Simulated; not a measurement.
# The I–V curve of a Ag/LiF/Ag junction, part 3 of 4

Wanted: I(V) for Ag/LiF/Ag. Both electrodes are Ag fcc(001); the barrier is LiF rock salt(001) (non-polar). In the first transport cell, after relaxation, the nearest pair of electrode and barrier is Ag–F at 2.96 Å, along the normal, too long for a bond, at the lower face and Ag–F at 2.96 Å, along the normal, too long for a bond, at the upper one. A gap without bonds adds to the barrier. All share a net of side 2.934 Å, which strains the lower electrode by +0.0 % and the barrier by +1.9 %, against typed lattice constants near PBE's. The first steps treat the bulk electrodes alone.

PBE DFT, plane waves, PAW files (the session's first sound run).

So far. Step 3 (Relaxation): The largest force component on a free atom ends at 0.0093 eV/Å. At one or more of this run's solves the program warned of density in the dipole ramp over its bound, where dipole, forces and levels can be off.

**4. Current under bias**

This step: PBE DFT, plane waves, PAW files; current against voltage, self-consistent between two reservoirs.

System of this step: Ag/LiF/Ag. The cell holds 30 atoms: 22 Ag, 4 F and 4 Li. Its edges and angles: a = 2.934 Å, b = 2.934 Å, c = 67.148 Å, α = 90.0°, β = 90.0°, γ = 90.0°. Regions: left electrode, 11 atoms (11 Ag); barrier, 8 atoms (4 F and 4 Li); right electrode, 11 atoms (11 Ag). Vacuum lies along c.

Under bias the potential drop changes the barrier, so density and potential are solved anew at each voltage between two reservoirs. The leads must hold the reservoirs as well as the screening charge.

Input file input.yaml:

```yaml
crystal:
  lattice:
    - [2.934, 0.0, 0.0]
    - [0.0, 2.934, 0.0]
    - [0.0, 0.0, 67.1479869834]
  atoms:
    - { symbol: Ag, position: [0.0, 0.0, 0.1042473545] }
    - { symbol: Ag, position: [0.5, 0.5, 0.1350103904] }
    - { symbol: Ag, position: [0.0, 0.0, 0.1657734263] }
    - { symbol: Ag, position: [0.5, 0.5, 0.1965364622] }
    - { symbol: Ag, position: [0.0, 0.0, 0.2272994981] }
    - { symbol: Ag, position: [0.5, 0.5, 0.258062534] }
    - { symbol: Ag, position: [0.0, 0.0, 0.2888255699] }
    - { symbol: Ag, position: [0.5, 0.5, 0.3195886058] }
    - { symbol: Ag, position: [0.0, 0.0, 0.3503516417] }
    - { symbol: Ag, position: [0.5, 0.5, 0.3811146776] }
    - { symbol: Ag, position: [0.0, 0.0, 0.4110722755] }
    - { symbol: F, position: [0.0, 0.0, 0.455155046] }
    - { symbol: Li, position: [0.5, 0.5, 0.4557583106] }
    - { symbol: F, position: [0.5, 0.5, 0.4851337697] }
    - { symbol: Li, position: [0.0, 0.0, 0.4850015408] }
    - { symbol: F, position: [0.0, 0.0, 0.5148662478] }
    - { symbol: Li, position: [0.5, 0.5, 0.5149984717] }
    - { symbol: F, position: [0.5, 0.5, 0.5448449667] }
    - { symbol: Li, position: [0.0, 0.0, 0.5442417047] }
    - { symbol: Ag, position: [0.5, 0.5, 0.5889277264] }
    - { symbol: Ag, position: [0.0, 0.0, 0.6188853224] }
    - { symbol: Ag, position: [0.5, 0.5, 0.6496483583] }
    - { symbol: Ag, position: [0.0, 0.0, 0.6804113942] }
    - { symbol: Ag, position: [0.5, 0.5, 0.7111744301] }
    - { symbol: Ag, position: [0.0, 0.0, 0.741937466] }
    - { symbol: Ag, position: [0.5, 0.5, 0.7727005019] }
    - { symbol: Ag, position: [0.0, 0.0, 0.8034635378] }
    - { symbol: Ag, position: [0.5, 0.5, 0.8342265737] }
    - { symbol: Ag, position: [0.0, 0.0, 0.8649896096] }
    - { symbol: Ag, position: [0.5, 0.5, 0.8957526455] }
kpoints:
  mp_grid: { grid: [10, 10, 1] }
scf:
  occupations: { method: fermi_dirac, width: 0.1 }
  max_iter: 150
hamiltonian:
  xc: pbe
output:
  current_voltage:
    bias: [0.2, 0.5, 1.2, 2.0]
    kmesh: [18, 18]
    leads: [[4, 5], [24, 25]]
    electrode_ends: [10, 19]
  write_potential: true
  write_density: true
  volumetric_format: npy
  elf: true
```

Started as:

```console
$ dft run input.yaml --threads 4 --pin off --max-ram 20480MiB --backend cpu --events-out ev --progress --plain --runs-dir out
```

Numbers of over 12 decimals in the logs are rounded to 6 here.

The program printed:

```text
[...]
Crystal: 30 atoms, lattice volume = 578.034 Å³
Basis set: ecut = 420 eV, 11069 PW (Γ)
Bands: 275, of which v1, the nominal top of the filled ones, is band 229 counted from 1 (228 counted from 0)
Symmetry: 16 space group operations
[...]
k-points: 21 of 100
[...]
SCF iter   1: F=—  HF=-171054.842315 eV  |F-HF|=—  |Δ(HF+E_count)|=         —  Δρ=1.59e-3  dr2=7.46e-1  ethr=1.77e-3  ⟨swp⟩=5.2  Hψ=19785  notcnv=0  defer=472
[...]
SCF iter   7: F=-171054.822526 eV  HF=-171054.822526 eV  |F-HF|=7.39e-9  |Δ(HF+E_count)|=   1.98e-7  Δρ=4.22e-6  dr2=6.97e-8  ethr=2.18e-11  ⟨swp⟩=11.5  Hψ=28384  notcnv=0
SCF 1 converged in 7 iterations: F = -171054.822526 eV  dr2 = 6.97e-8
[...]
bias +0 V, iteration  1: dr2 6.60e-2 eV, mean Fermi level 10.8740 eV
bias +0 V, iteration  2: dr2 1.20e-2 eV, mean Fermi level 10.8655 eV
bias +0 V, iteration  3: dr2 1.49e-4 eV, mean Fermi level 10.8687 eV
bias +0 V, iteration  4: dr2 1.92e-5 eV, mean Fermi level 10.8693 eV
bias +0 V, iteration  5: dr2 9.14e-7 eV, mean Fermi level 10.8695 eV
bias +0 V, iteration  6: dr2 1.33e-7 eV, mean Fermi level 10.8696 eV
bias +0 V, iteration  7: dr2 1.25e-8 eV, mean Fermi level 10.8696 eV
bias +0.2 V, iteration  1: dr2 9.75e0 eV, mean Fermi level 10.8679 eV
bias +0.2 V, iteration  2: dr2 9.32e-1 eV, mean Fermi level 10.8683 eV
bias +0.2 V, iteration  3: dr2 1.12e-2 eV, mean Fermi level 10.8703 eV
bias +0.2 V, iteration  4: dr2 3.98e-5 eV, mean Fermi level 10.8695 eV
bias +0.2 V, iteration  5: dr2 4.47e-6 eV, mean Fermi level 10.8696 eV
bias +0.2 V, iteration  6: dr2 2.11e-6 eV, mean Fermi level 10.8696 eV
bias +0.2 V, iteration  7: dr2 6.22e-7 eV, mean Fermi level 10.8696 eV
bias +0.2 V, iteration  8: dr2 2.86e-8 eV, mean Fermi level 10.8696 eV
bias +0.5 V, iteration  1: dr2 2.44e0 eV, mean Fermi level 10.8690 eV
bias +0.5 V, iteration  2: dr2 2.98e-1 eV, mean Fermi level 10.8676 eV
bias +0.5 V, iteration  3: dr2 9.98e-3 eV, mean Fermi level 10.8698 eV
bias +0.5 V, iteration  4: dr2 9.55e-5 eV, mean Fermi level 10.8694 eV
bias +0.5 V, iteration  5: dr2 5.60e-6 eV, mean Fermi level 10.8697 eV
bias +0.5 V, iteration  6: dr2 6.70e-7 eV, mean Fermi level 10.8697 eV
bias +0.5 V, iteration  7: dr2 1.54e-7 eV, mean Fermi level 10.8697 eV
bias +0.5 V, iteration  8: dr2 1.29e-8 eV, mean Fermi level 10.8697 eV
bias +1.2 V, iteration  1: dr2 9.78e0 eV, mean Fermi level 10.8676 eV
bias +1.2 V, iteration  2: dr2 1.94e0 eV, mean Fermi level 10.8643 eV
bias +1.2 V, iteration  3: dr2 3.00e-2 eV, mean Fermi level 10.8674 eV
bias +1.2 V, iteration  4: dr2 3.89e-4 eV, mean Fermi level 10.8684 eV
bias +1.2 V, iteration  5: dr2 4.40e-5 eV, mean Fermi level 10.8693 eV
bias +1.2 V, iteration  6: dr2 5.04e-6 eV, mean Fermi level 10.8696 eV
bias +1.2 V, iteration  7: dr2 1.18e-6 eV, mean Fermi level 10.8697 eV
bias +1.2 V, iteration  8: dr2 2.21e-7 eV, mean Fermi level 10.8696 eV
bias +1.2 V, iteration  9: dr2 2.20e-8 eV, mean Fermi level 10.8697 eV
bias +2 V, iteration  1: dr2 5.11e-5 eV, mean Fermi level 10.8698 eV
bias +2 V, iteration  2: dr2 2.18e-6 eV, mean Fermi level 10.8697 eV
bias +2 V, iteration  3: dr2 1.75e-7 eV, mean Fermi level 10.8697 eV
bias +2 V, iteration  4: dr2 1.79e-8 eV, mean Fermi level 10.8697 eV
transmission: 227 of 2255 steps passed
transmission: 451 of 2255 steps passed
[...]
transmission: 2255 of 2255 steps passed
WARN: The output density's exchange-correlation potential varies sharply where the density is thin. Do not read a vacuum level from v_tot or v_xc, or from such a field of the output density. On a cell that repeats whose density bears no net charge and no dipole along the vacuum's axis use v_es (v_loc + v_h of the components); under efield.dipole_correction with no amplitude use v_es + v_field, which holds any externa [...]
SCF converged after 7 iterations
Free energy (F): -171054.822526 eV
[...]
Internal energy: -171054.627368 eV  (E = F + TS)
E sigma→0 (E₀):  -171054.724947 eV
Entropy (-TS):   -0.195158 eV (-6.505 meV/atom)
Fermi energy:    10.869077 eV
[...]
--- Band table (eV; the first three rows and the last of 21) ---
  k-point 0: bands = [... 225 lower, 7.9898, 8.0298, 8.0318, 8.0937, 8.0937, 8.0937, 8.0937, 8.9715, ... 42 higher]
  k-point 1: bands = [... 225 lower, 7.9518, 8.0247, 8.0247, 8.0704, 8.0704, 8.4857, 8.4858, 9.3849, ... 42 higher]
  k-point 2: bands = [... 225 lower, 7.9950, 7.9991, 7.9991, 8.3691, 8.3703, 9.1967, 9.1976, 10.1811, ... 42 higher]
  k-point 20: bands = [... 225 lower, 13.0833, 13.7568, 13.7568, 13.7568, 13.7568, 14.5784, 14.5784, 14.5784, ... 42 higher]
--- Current–voltage curve ---
  leads      : [4, 5] from 7.00 to 25.59 and [24, 25] from 41.56 to 60.15 Å, reservoirs outside 18.83 and 48.32
  electrodes : end at 27.60 and 39.55 Å
  density    : 318 bands, filled at a thermal energy of 1.000e-1 eV; current at 300 K
  bias (V)   current (A)   every other point   every other energy   edges, levels   drop (V)   electrons moved   misfit (meV)   iterations
        +0      0.0000e0            0.0000e0             0.0000e0        0.0000e0     +0.000            0.00e0           70.8   7
      +0.2    1.4736e-11          1.6204e-11           1.4736e-11      2.0688e-14     +0.199           1.09e-3           71.4   8
[...]
+2    1.5756e-10          1.4098e-10           1.5746e-10      2.3444e-15     +1.994           1.09e-2           77.0   4
  At 0 V the conductance is 7.3549e-11 S, 8.5439e8 S/m².
```

The job ended after 29 min (4 threads of Arm Neoverse V1, shared host; peak memory 7.3 GiB).

This step gave:

| Property | Result |
| --- | --- |
| free energy | -171054.8225 eV |
| Fermi energy | 10.87 eV |
| conductance at zero bias | 8.54e8 S/m² |

Checks by voltage:

```tsv
bias (V)	current density (ampere/m²)	current on every other mesh point (ampere)	drop across the junction (V)	electrons moved	electrons in bound states	misfit, lower lead (eV)	misfit, upper lead (eV)	iterations
0	0	0	0	0	0	0.07082	0.07082	7
0.2	1.71e8	1.62e-11	0.1992	0.001093	2.75e-5	0.07144	0.07061	8
0.5	4.31e8	4.08e-11	0.4982	0.002735	7.75e-5	0.07238	0.07018	8
1.2	1.02e9	9.09e-11	1.196	0.006565	2.41e-4	0.07455	0.06886	9
2	1.83e9	1.41e-10	1.994	0.01094	5.60e-4	0.07697	0.06725	4
```

Cell area 8.608 Å^2. The current through one cell by bias:

```tsv
bias (V)	current through one cell (pA)
0.000	0
0.200	14.7
0.500	37.1
1.200	87.8
2.000	158
```

Bias 0 V. Table of transmission and channels, zone mean by energy, zero at the mean Fermi level:

```tsv
energy (eV)	transmission	channels, left	channels, right
-0.259	9.2e-7	0.904	0.904
-0.233	9.2e-7	0.929	0.929
-0.207	9.2e-7	0.929	0.929
-0.181	9.3e-7	0.929	0.929
-0.155	9.3e-7	0.929	0.929
-0.129	9.3e-7	0.904	0.904
-0.103	9.3e-7	0.904	0.904
-0.078	9.4e-7	0.904	0.904
-0.052	9.4e-7	0.904	0.904
-0.026	9.4e-7	0.904	0.904
0.000	9.5e-7	0.904	0.904
0.026	9.5e-7	0.929	0.929
0.052	9.6e-7	0.929	0.929
0.078	9.7e-7	0.929	0.929
0.103	9.7e-7	0.929	0.929
0.129	9.8e-7	0.929	0.929
0.155	9.9e-7	0.929	0.929
0.181	9.9e-7	0.954	0.954
0.207	1.0e-6	0.954	0.954
0.233	1.0e-6	0.954	0.954
0.259	1.0e-6	0.954	0.954
```

Bias 2 V. The transmission and channels, zone mean by energy, zero at the mean Fermi level:

```tsv
energy (eV)	transmission	channels, left	channels, right
-1.27	1.3e-6	0.571	0.904
-1.19	1.2e-6	0.596	0.929
-1.09	1.1e-6	0.608	0.904
-1.01	1.1e-6	0.633	0.904
-0.90	1.0e-6	0.633	0.929
-0.83	9.9e-7	0.633	0.954
-0.75	9.6e-7	0.657	0.954
-0.65	9.2e-7	0.657	0.978
-0.57	9.0e-7	0.657	0.954
-0.49	9.2e-7	0.694	0.966
-0.39	9.1e-7	0.719	0.966
-0.31	9.0e-7	0.744	0.991
-0.21	8.9e-7	0.769	0.966
-0.13	8.9e-7	0.769	0.978
-0.05	9.0e-7	0.793	1.00
0.00	8.8e-7	0.793	0.954
0.05	8.9e-7	0.793	0.929
0.13	9.0e-7	0.793	0.954
0.21	9.3e-7	0.793	0.954
0.31	9.7e-7	0.818	0.978
0.39	1.0e-6	0.830	0.978
0.49	1.1e-6	0.867	1.00
0.57	1.2e-6	0.892	0.978
0.65	1.3e-6	0.917	0.985
0.75	1.4e-6	0.929	0.994
0.80	1.8e-6	0.929	0.994
0.83	1.0e-6	0.929	0.957
0.90	1.1e-6	0.904	0.932
0.96	1.5e-6	0.904	0.969
1.01	8.9e-7	0.929	0.957
1.09	8.9e-7	0.929	0.932
1.19	9.5e-7	0.954	0.907
1.27	1.1e-6	0.954	0.907
```

The Hartree potential energy less that at 0 V, planar mean by z:

```tsv
z (Å)	0.2 V (eV)	0.5 V (eV)	1.2 V (eV)	2 V (eV)
2.5	0.0456	0.113	0.272	0.454
5.0	0.0891	0.223	0.534	0.890
7.5	0.0993	0.248	0.596	0.994
10.0	0.0996	0.249	0.598	0.996
12.5	0.0997	0.249	0.599	0.998
15.0	0.0998	0.249	0.599	0.998
17.5	0.0993	0.248	0.596	0.993
20.0	0.100	0.250	0.600	1.00
22.5	0.100	0.250	0.601	1.00
25.0	0.0999	0.250	0.600	1.000
27.5	0.0999	0.250	0.600	1.000
30.0	0.0694	0.174	0.418	0.697
32.5	0.0221	0.0555	0.133	0.222
35.0	-0.0284	-0.0711	-0.171	-0.285
37.5	-0.0761	-0.190	-0.457	-0.761
40.0	-0.0992	-0.248	-0.596	-0.993
42.5	-0.0998	-0.250	-0.599	-0.999
45.0	-0.0999	-0.250	-0.600	-1.00
47.5	-0.0994	-0.249	-0.597	-0.996
50.0	-0.0991	-0.248	-0.594	-0.991
52.5	-0.0995	-0.249	-0.596	-0.993
55.0	-0.100	-0.250	-0.601	-1.00
57.5	-0.0996	-0.249	-0.598	-0.997
60.0	-0.0986	-0.247	-0.593	-0.990
62.5	-0.0846	-0.211	-0.505	-0.842
65.0	-0.0402	-0.101	-0.242	-0.403
```

ELF in the ca plane at fractional y = 0.000, with atoms of Ag and F and Li within 0.2 Å of it. It is the smooth field of the valence electrons, not physical close to the nuclei.

Ten even steps from '0' (0.09 × 1e-1) to '9' (9.82 × 1e-1), each cell a mean:
```
35775211111257753103776861397137768613981000
23543111111234542102677740010026777400100000
12221111111112221100244310000002443100000000
11111111111111111000000000000000000000000000
11111111111111111000112100000000121000000000
12332111111123331101466520000014665200000000
25664211111246652103787751164037877511640000
36875211111357863104765761599138657615993000
```
Columns run along c (16.0 Å, from fractional 0.34 to 0.57 of the cell), rows up along a (2.9 Å). Atoms in or near the plane, at fractional coordinates: Ag at (0.35, 0.00), Ag at (0.41, 0.00), F at (0.46, 0.00), Li at (0.49, 0.00), F at (0.51, 0.00), Li at (0.54, 0.00).

Electrostatic potential energy in the ca plane at fractional y = 0.000, with atoms of Ag and F and Li within 0.2 Å of it. With pseudopotentials it is smooth inside the atoms' cores, unlike the true potential.

Ten even steps from '0' (-31 eV) to '9' (14 eV), each cell a mean:
```
40059742489400597324899999999720015999998410
96699976799966999767999999999853247999999632
99999999999999999999999999999987789999999877
99999999999999999999999999999999999999999999
99999999999999999999999999999998899999999988
98999988899989999888999999999975468999999854
62279854689622798546899999999731136999998521
20049720379200497203799999999620015899998300
```
Columns run along c (16.0 Å, from fractional 0.45 to 0.69 of the cell; values clipped at the 3rd and 97th percentile), rows up along a (2.9 Å). Atoms in or near the plane, at fractional coordinates: F at (0.46, 0.00), Li at (0.49, 0.00), F at (0.51, 0.00), Li at (0.54, 0.00), Ag at (0.62, 0.00), Ag at (0.68, 0.00).

Valence density in the ca plane at fractional y = 0.000, with atoms of Ag and F and Li within 0.2 Å of it. It is the smooth field of the valence electrons, not physical close to the nuclei.

Ten steps, logarithmic in the rise over the least value, from '0' (0 e/Å³) to '9' (19 e/Å³), each cell a mean:
```
58752156412587521564000000001369974100012589
34421012101344210120000000001246652110011367
11110000000111100000000001111123321111111123
00000000000000000000000001111111111111111111
01000000000010000000000001111112211111111112
23310000000233100000000000111134532111111245
46641034201466410342000000001268863100012478
68852167512688521675000000001379984100012689
```
Columns run along c (16.0 Å, from fractional 0.45 to 0.69 of the cell), rows up along a (2.9 Å). Atoms in or near the plane, at fractional coordinates: F at (0.46, 0.00), Li at (0.49, 0.00), F at (0.51, 0.00), Li at (0.54, 0.00), Ag at (0.62, 0.00), Ag at (0.68, 0.00).

All 5 points reached self-consistency. On every other mesh point the currents change by up to 11 %. The leads' potential repeats within 77 meV, on the large side, so longer leads could move the currents.

(Part 3 of 4 ends here.)

[Logs are printed without paths, hosts, clocks, repeated set-up lines and the standing remarks that a program may print on its own settings, such as how far it seeks lower states.]

[Hosts, paths, dates, database ids (printed as entryN), source tags and the programs' standing remarks are cut or masked in the printed files.]
